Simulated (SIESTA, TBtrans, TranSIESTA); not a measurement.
# Transport through C4 chain between two Cr chains, part 2 of 2

How much does the conductance of C4 chain between two Cr chains change when one lead's moments are turned? The current runs along the third cell vector; the first and last atoms are layers of the leads.

SIESTA 5.4.2, TranSIESTA 5.4.2 and TBtrans 5.4.2; PBE, numerical atomic orbitals (SZP), PseudoDojo norm-conserving files converted to PSML; Green functions with half-infinite leads (the session's first sound run).

So far, conductance (G₀): step 4 (transmission at zero bias, case parallel) 0.985.

## (7) The second electrode, moments turned, case antiparallel

This step: PBE, numerical atomic orbitals (SZP), PseudoDojo norm-conserving files converted to PSML; periodic bulk run (SIESTA 5.4.2).

System of this step: principal layer of the right lead, moments turned. The cell holds 4 atoms: 4 Cr. Cell: a = 9.000 Å, b = 9.000 Å, c = 9.600 Å, α = 90.0°, β = 90.0°, γ = 90.0°. Vacuum lies along a and b. The structure's axis is c.

With opposed moments the two leads differ, so the upper one needs an electrode run of its own, started with the moments turned.

The input, ELECR.fdf:

```
SystemLabel ELECR
NumberOfAtoms 4
NumberOfSpecies 2
%block ChemicalSpeciesLabel
  1 24 Cr
  2 6 C
%endblock ChemicalSpeciesLabel
LatticeConstant 1.0 Ang
%block LatticeVectors
  9.000000 0.000000 0.000000
  0.000000 9.000000 0.000000
  0.000000 0.000000 9.600000
%endblock LatticeVectors
AtomicCoordinatesFormat Ang
%block AtomicCoordinatesAndAtomicSpecies
  4.500000 4.500000 1.200000 1
  4.500000 4.500000 3.600000 1
  4.500000 4.500000 6.000000 1
  4.500000 4.500000 8.400000 1
%endblock AtomicCoordinatesAndAtomicSpecies
%block DM.InitSpin
  1 -4.00
  2 -4.00
  3 -4.00
  4 -4.00
%endblock DM.InitSpin
XC.Functional GGA
XC.Authors PBE
PAO.BasisSize SZP
PAO.EnergyShift 0.01 Ry
PAO.SplitNorm 0.15
Mesh.Cutoff 300 Ry
ElectronicTemperature 300 K
Spin polarized
MaxSCFIterations 200
SCF.MustConverge true
SCF.DM.Tolerance 0.0001
SCF.H.Tolerance 0.001 eV
SCF.Mixer.Method Pulay
SCF.Mixer.Weight 0.05
SCF.Mixer.History 10
WriteMullikenPop 1
%block kgrid.MonkhorstPack
  1 0 0 0.0
  0 1 0 0.0
  0 0 32 0.0
%endblock kgrid.MonkhorstPack
Diag.ParallelOverK true
TS.HS.Save true
TS.DE.Save true
```

Command:

```console
> OMP_NUM_THREADS=1 mpirun -n 4 siesta ELECR.fdf > antiparallel.lead2.out
```

The job ended after 5.8 s (4 MPI ranks of Arm Neoverse V1, shared host; peak memory 0.81 GiB).

This step gave:

| Item | Value |
| --- | --- |
| orbitals | 52 |

Mulliken moment by atom:

| atom | Mulliken moment (μB) |
| --- | --- |
| Cr1 | -5.04 |
| Cr2 | -5.04 |
| Cr3 | -5.04 |
| Cr4 | -5.04 |

## (8) The junction at zero bias, case antiparallel

This step: PBE, numerical atomic orbitals (SZP), PseudoDojo norm-conserving files converted to PSML; open system by non-equilibrium Green functions (TranSIESTA 5.4.2).

System of this step: C4 chain between two Cr chains, antiparallel. The cell holds 16 atoms: 12 Cr and 4 C. Cell: a = 9.000 Å, b = 9.000 Å, c = 33.720 Å, α = 90.0°, β = 90.0°, γ = 90.0°. Regions: left electrode layer, 4 atoms (4 Cr); scattering region, 8 atoms (4 Cr and 4 C); right electrode layer, 4 atoms (4 Cr). Vacuum lies along a and b. The structure's axis is c.

Changed here: antiparallel.

The input, DEV.fdf:

```
SystemLabel DEV
NumberOfAtoms 16
NumberOfSpecies 2
%block ChemicalSpeciesLabel
  1 24 Cr
  2 6 C
%endblock ChemicalSpeciesLabel
LatticeConstant 1.0 Ang
%block LatticeVectors
  9.000000 0.000000 0.000000
  0.000000 9.000000 0.000000
  0.000000 0.000000 33.719800
%endblock LatticeVectors
AtomicCoordinatesFormat Ang
%block AtomicCoordinatesAndAtomicSpecies
  4.500000 4.500000 1.200000 1
  4.500000 4.500000 3.600000 1
  4.500000 4.500000 6.000000 1
  4.500000 4.500000 8.400000 1
  4.500000 4.500000 10.800000 1
  4.500000 4.500000 13.200000 1
  4.500000 4.500000 14.959900 2
  4.500000 4.500000 16.189900 2
  4.500000 4.500000 17.529900 2
  4.500000 4.500000 18.759900 2
  4.500000 4.500000 20.519800 1
  4.500000 4.500000 22.919800 1
  4.500000 4.500000 25.319800 1
  4.500000 4.500000 27.719800 1
  4.500000 4.500000 30.119800 1
  4.500000 4.500000 32.519800 1
%endblock AtomicCoordinatesAndAtomicSpecies
%block DM.InitSpin
  1 4.00
  2 4.00
  3 4.00
  4 4.00
  5 4.00
  6 4.00
  11 -4.00
  12 -4.00
  13 -4.00
  14 -4.00
  15 -4.00
  16 -4.00
%endblock DM.InitSpin
XC.Functional GGA
XC.Authors PBE
PAO.BasisSize SZP
PAO.EnergyShift 0.01 Ry
PAO.SplitNorm 0.15
Mesh.Cutoff 300 Ry
ElectronicTemperature 300 K
Spin polarized
MaxSCFIterations 200
SCF.MustConverge true
SCF.DM.Tolerance 0.002
SCF.H.Tolerance 0.03 eV
TS.SCF.DM.Tolerance 0.0001
TS.SCF.H.Tolerance 2.205e-04 Ry
SCF.Mixer.Method Pulay
SCF.Mixer.Weight 0.05
SCF.Mixer.History 10
WriteMullikenPop 1
%block kgrid.MonkhorstPack
  1 0 0 0.0
  0 1 0 0.0
  0 0 5 0.0
%endblock kgrid.MonkhorstPack
%block TS.Elecs
  Left
  Right
%endblock TS.Elecs
%block TS.Elec.Left
  HS ELEC.TSHS
  DM-init bulk
  chemical-potential Left
  semi-inf-direction -A3
  electrode-position 1
  bulk true
  Eta 0.0001 eV
  Out-of-core true
  tbt.Out-of-core false
%endblock TS.Elec.Left
%block TS.Elec.Right
  HS ELECR.TSHS
  DM-init bulk
  chemical-potential Right
  semi-inf-direction +A3
  electrode-position end -1
  bulk true
  Eta 0.0001 eV
  Out-of-core true
  tbt.Out-of-core false
%endblock TS.Elec.Right
%block TS.ChemPots
  Left
  Right
%endblock TS.ChemPots
%block TS.ChemPot.Left
  mu V/2
  contour.eq
    begin
      C-Left
      T-Left
    end
%endblock TS.ChemPot.Left
%block TS.Contour.C-Left
  part circle
  from -90.0 eV + V/2 to -10 kT + V/2
  points 40
  method g-legendre
%endblock TS.Contour.C-Left
%block TS.Contour.T-Left
  part tail
  from prev to inf
  points 10
  method g-fermi
%endblock TS.Contour.T-Left
%block TS.ChemPot.Right
  mu -V/2
  contour.eq
    begin
      C-Right
      T-Right
    end
%endblock TS.ChemPot.Right
%block TS.Contour.C-Right
  part circle
  from -90.0 eV - V/2 to -10 kT - V/2
  points 40
  method g-legendre
%endblock TS.Contour.C-Right
%block TS.Contour.T-Right
  part tail
  from prev to inf
  points 10
  method g-fermi
%endblock TS.Contour.T-Right
TS.Elecs.Neglect.Principal true
TS.Contours.Eq.Pole 2.5 eV
%block TS.Contours.nEq
  neq
%endblock TS.Contours.nEq
%block TS.Contour.nEq.neq
  part line
  from -|V|/2 - 5 kT to |V|/2 + 5 kT
  delta 0.02 eV
  method mid-rule
%endblock TS.Contour.nEq.neq
SaveElectrostaticPotential true
DM.UseSaveDM true
SolutionMethod transiesta
TS.Voltage 0 eV
TS.SCF.dQ.Converge false
TS.Contours.nEq.Eta 0.005 eV
```

Command:

```console
> OMP_NUM_THREADS=1 mpirun -n 4 siesta DEV.fdf > antiparallel.scf0.out
```

It took 43 s on 4 MPI ranks; peak memory 1.3 GiB.

This step gave:

- orbitals: 192
- excess charge of the open region: 0.0197 e

Mulliken moment by atom:

| atom | Mulliken moment (μB) |
| --- | --- |
| Cr1 | 5.04 |
| Cr2 | 5.04 |
| Cr3 | 5.04 |
| Cr4 | 5.01 |
| Cr5 | 5.03 |
| Cr6 | 4.60 |
| C7 | -0.31 |
| C8 | 0.24 |
| C9 | -0.24 |
| C10 | 0.31 |
| Cr11 | -4.60 |
| Cr12 | -5.03 |
| Cr13 | -5.01 |
| Cr14 | -5.04 |
| Cr15 | -5.04 |
| Cr16 | -5.04 |

The open region is not held to a fixed charge; it ends 0.020 electron over neutrality, which is small. The largest force on an atom between the electrode layers and over 3 Å from them is 4.9 eV/Å, so this geometry lies far from its minimum at this level.

## (9) Transmission at zero bias, case antiparallel

This step: PBE, numerical atomic orbitals (SZP), PseudoDojo norm-conserving files converted to PSML; open system by non-equilibrium Green functions (TBtrans 5.4.2).

The input, TBT.fdf:

```
TS.Voltage 0 eV
%block TBT.k
  1 0 0 0.0
  0 1 0 0.0
  0 0 1 0.0
%endblock TBT.k
%block TBT.Contour.line
  from -2.0125 eV to 2.0125 eV
  delta 0.025 eV
  method mid-rule
%endblock TBT.Contour.line
TBT.T.Bulk true
TBT.DOS.Gf true
TBT.T.Eig 3
TBT.Elecs.Eta 0.0001 eV
TBT.DOS.A true
TBT.Current.Orb true
%include DEV.fdf
```

Command:

```console
> OMP_NUM_THREADS=1 mpirun -n 4 tbtrans TBT.fdf > antiparallel.tbt0.out
```

The job ended after 2.2 s (4 MPI ranks; peak memory 0.2 GiB).

This step gave:

```
transmission of spin up   : 8.50e-4
transmission of spin down : 8.50e-4
conductance               : 8.91e-4 G₀
thermopower               : 32.76 μV/K
```

Each spin. Transmission, up = down against energy, zero at the Fermi level:

| energy (eV) | transmission, up = down |
| --- | --- |
| -2.000 | 1.2e-4 |
| -1.900 | 1.7e-4 |
| -1.800 | 2.0e-4 |
| -1.700 | 2.2e-4 |
| -1.600 | 2.3e-4 |
| -1.500 | 2.5e-4 |
| -1.400 | 2.6e-4 |
| -1.300 | 2.7e-4 |
| -1.200 | 2.8e-4 |
| -1.100 | 2.8e-4 |
| -1.000 | 2.9e-4 |
| -0.900 | 2.9e-4 |
| -0.800 | 3.0e-4 |
| -0.700 | 3.0e-4 |
| -0.600 | 3.0e-4 |
| -0.500 | 3.0e-4 |
| -0.400 | 2.9e-4 |
| -0.300 | 2.6e-4 |
| -0.200 | 4.2e-4 |
| -0.100 | 0.00152 |
| 0.000 | 8.5e-4 |
| 0.100 | 6.0e-4 |
| 0.200 | 4.9e-4 |
| 0.300 | 4.2e-4 |
| 0.400 | 3.8e-4 |
| 0.500 | 3.4e-4 |
| 0.600 | 3.2e-4 |
| 0.700 | 3.0e-4 |
| 0.800 | 2.8e-4 |
| 0.900 | 0.230 |
| 1.000 | 0.546 |
| 1.100 | 0.800 |
| 1.200 | 1.03 |
| 1.300 | 1.24 |
| 1.400 | 1.41 |
| 1.500 | 1.54 |
| 1.600 | 1.62 |
| 1.700 | 1.66 |
| 1.800 | 1.67 |
| 1.900 | 1.66 |
| 2.000 | 1.65 |

The conductance is 8.9e-4 G0, 9.0e-4 times that of the case parallel. The largest eigenchannels at the Fermi level pass 8.5e-4 and 8.5e-4. The thermopower is positive, since T(E) falls through the Fermi level.

## (10) Self-consistent junction under bias, case antiparallel, bias 0.2 V

This step: PBE, numerical atomic orbitals (SZP), PseudoDojo norm-conserving files converted to PSML; open system by non-equilibrium Green functions (TranSIESTA 5.4.2).

Moments antiparallel. At this level the bias starts from its own zero-bias density: 0.2 V.

Changes to DEV.fdf since step 8:

```diff
@@ -54,3 +54,3 @@
 Spin polarized
-MaxSCFIterations 200
+MaxSCFIterations 120
 SCF.MustConverge true
@@ -59,6 +59,6 @@
 TS.SCF.DM.Tolerance 0.0001
-TS.SCF.H.Tolerance 2.205e-04 Ry
+TS.SCF.H.Tolerance 3.675e-04 Ry
 SCF.Mixer.Method Pulay
 SCF.Mixer.Weight 0.05
-SCF.Mixer.History 10
+SCF.Mixer.History 4
 WriteMullikenPop 1
@@ -153,3 +153,3 @@
 SolutionMethod transiesta
-TS.Voltage 0 eV
+TS.Voltage 0.2 eV
 TS.SCF.dQ.Converge false
```

Command:

```console
> OMP_NUM_THREADS=1 mpirun -n 4 siesta DEV.fdf > antiparallel.scf0.2.out
```

Wall time 23 s (4 MPI ranks); peak memory 1.2 GiB.

Electrostatic, mean over the points within 1.5 Å of the atoms' projections. Table of potential energy less that at 0 V, bias 0.2 V by z:

| z (Å) | potential energy less that at 0 V, bias 0.2 V (eV) |
| --- | --- |
| 0 | 0.1000 |
| 1 | 0.0985 |
| 2 | 0.0970 |
| 3 | 0.0955 |
| 4 | 0.0942 |
| 5 | 0.0930 |
| 6 | 0.0924 |
| 7 | 0.0930 |
| 8 | 0.0955 |
| 9 | 0.0926 |
| 10 | 0.0992 |
| 11 | 0.119 |
| 12 | 0.0918 |
| 13 | 0.0808 |
| 14 | 0.0597 |
| 15 | 0.0153 |
| 16 | 0.0276 |
| 17 | -0.00857 |
| 18 | -0.0322 |
| 19 | -0.0299 |
| 20 | -0.0751 |
| 21 | -0.0801 |
| 22 | -0.0967 |
| 23 | -0.118 |
| 24 | -0.0944 |
| 25 | -0.0954 |
| 26 | -0.0950 |
| 27 | -0.0930 |
| 28 | -0.0930 |
| 29 | -0.0938 |
| 30 | -0.0951 |
| 31 | -0.0965 |
| 32 | -0.0979 |
| 33 | -0.0995 |

The open region is not held to a fixed charge; it ends 0.020 electron over neutrality, which is small.

## (11) Transmission and current under bias, case antiparallel, bias 0.2 V

This step: PBE, numerical atomic orbitals (SZP), PseudoDojo norm-conserving files converted to PSML; open system by non-equilibrium Green functions (TBtrans 5.4.2).

Changes to TBT.fdf since step 9:

```diff
@@ -1,2 +1,2 @@
-TS.Voltage 0 eV
+TS.Voltage 0.2 eV
 %block TBT.k
```

Command:

```console
> OMP_NUM_THREADS=1 mpirun -n 4 tbtrans TBT.fdf > antiparallel.tbt0.2.out
```

The job ended after 2.2 s (4 MPI ranks; peak memory 0.21 GiB).

This step gave:

```
transmission of spin up   : 0.001387
transmission of spin down : 6.33e-4
current                   : 1.39e-8 A, both spins
```

Each spin; bias 0.2 V. Transmission against energy, zero at the mean Fermi level:

| energy (eV) | up | down |
| --- | --- | --- |
| -2.000 | 1.7e-4 | 1.0e-7 |
| -1.900 | 2.0e-4 | 1.1e-4 |
| -1.800 | 2.2e-4 | 1.7e-4 |
| -1.700 | 2.3e-4 | 2.0e-4 |
| -1.600 | 2.4e-4 | 2.2e-4 |
| -1.500 | 2.6e-4 | 2.3e-4 |
| -1.400 | 2.7e-4 | 2.4e-4 |
| -1.300 | 2.8e-4 | 2.5e-4 |
| -1.200 | 2.9e-4 | 2.6e-4 |
| -1.100 | 3.0e-4 | 2.6e-4 |
| -1.000 | 3.1e-4 | 2.7e-4 |
| -0.900 | 3.1e-4 | 2.7e-4 |
| -0.800 | 3.2e-4 | 2.7e-4 |
| -0.700 | 3.2e-4 | 2.7e-4 |
| -0.600 | 3.2e-4 | 2.7e-4 |
| -0.500 | 3.2e-4 | 2.7e-4 |
| -0.400 | 3.2e-4 | 2.4e-4 |
| -0.300 | 3.1e-4 | 3.3e-4 |
| -0.200 | 2.8e-4 | 0.00161 |
| -0.100 | 5.5e-4 | 9.1e-4 |
| 0.000 | 0.00139 | 6.3e-4 |
| 0.100 | 7.8e-4 | 5.1e-4 |
| 0.200 | 5.7e-4 | 4.3e-4 |
| 0.300 | 4.6e-4 | 3.9e-4 |
| 0.400 | 4.0e-4 | 3.6e-4 |
| 0.500 | 3.6e-4 | 3.3e-4 |
| 0.600 | 3.3e-4 | 3.1e-4 |
| 0.700 | 3.0e-4 | 2.9e-4 |
| 0.800 | 3.4e-4 | 2.8e-4 |
| 0.900 | 4.4e-4 | 0.00643 |
| 1.000 | 0.473 | 0.378 |
| 1.100 | 0.865 | 0.633 |
| 1.200 | 1.10 | 0.891 |
| 1.300 | 1.28 | 1.15 |
| 1.400 | 1.42 | 1.37 |
| 1.500 | 1.52 | 1.55 |
| 1.600 | 1.59 | 1.66 |
| 1.700 | 1.61 | 1.71 |
| 1.800 | 1.62 | 1.73 |
| 1.900 | 1.60 | 1.72 |
| 2.000 | 1.58 | 1.70 |

The current is 13.9 nA for both spins, so I/V is 9.0e-4 G0. TBtrans prints each spin apart.

## (12) Magnetoresistance

This step: magnetoresistance from the two alignments (SIESTA post-processed).

The two alignments give the magnetoresistance, (G parallel − G antiparallel) / G antiparallel.

Numbers from this step:

```
conductance, parallel     : 0.9853 G₀
conductance, antiparallel : 8.91e-4 G₀
magnetoresistance         : 110445 %
```

## (13) Outcome

```json
{
  "conductance, parallel": "0.985 G₀",
  "conductance, antiparallel": "8.9e-4 G₀",
  "magnetoresistance": "1.1e5 %"
}
```

**Reading.** Turning one lead's moments takes the conductance from 0.985 to 8.9e-4 G0, a magnetoresistance of (0.9853 − 8.91e-4) / 8.91e-4 = 1.1e5 %. In the case parallel the junction passes 49 % of what the lead's channels allow. Its spin polarisation (up − down)/(up + down) at the Fermi level is 100 %, and it runs from 100 to 100 % within 0.08 eV. The geometry stands as built, unrelaxed; at zero bias the first case bears forces up to 4.4 eV/Å on atoms away from the electrode layers. The leads are evenly spaced chains of single atoms, an idealisation: real ones can dimerise or buckle. Moments are collinear throughout. Of the session's 12 records, 1 is not shown: repeated electrode runs and relaxations, cycles of the same form as earlier ones, some side tests of settings, or summaries that rest on unsound runs.

[Logs are printed without paths, hosts, clocks, repeated set-up lines and the standing remarks that a program may print on its own settings, such as how far it seeks lower states.]

[Hosts, paths, dates, database ids (printed as entryN), source tags and the programs' standing remarks are cut or masked in the printed files.]
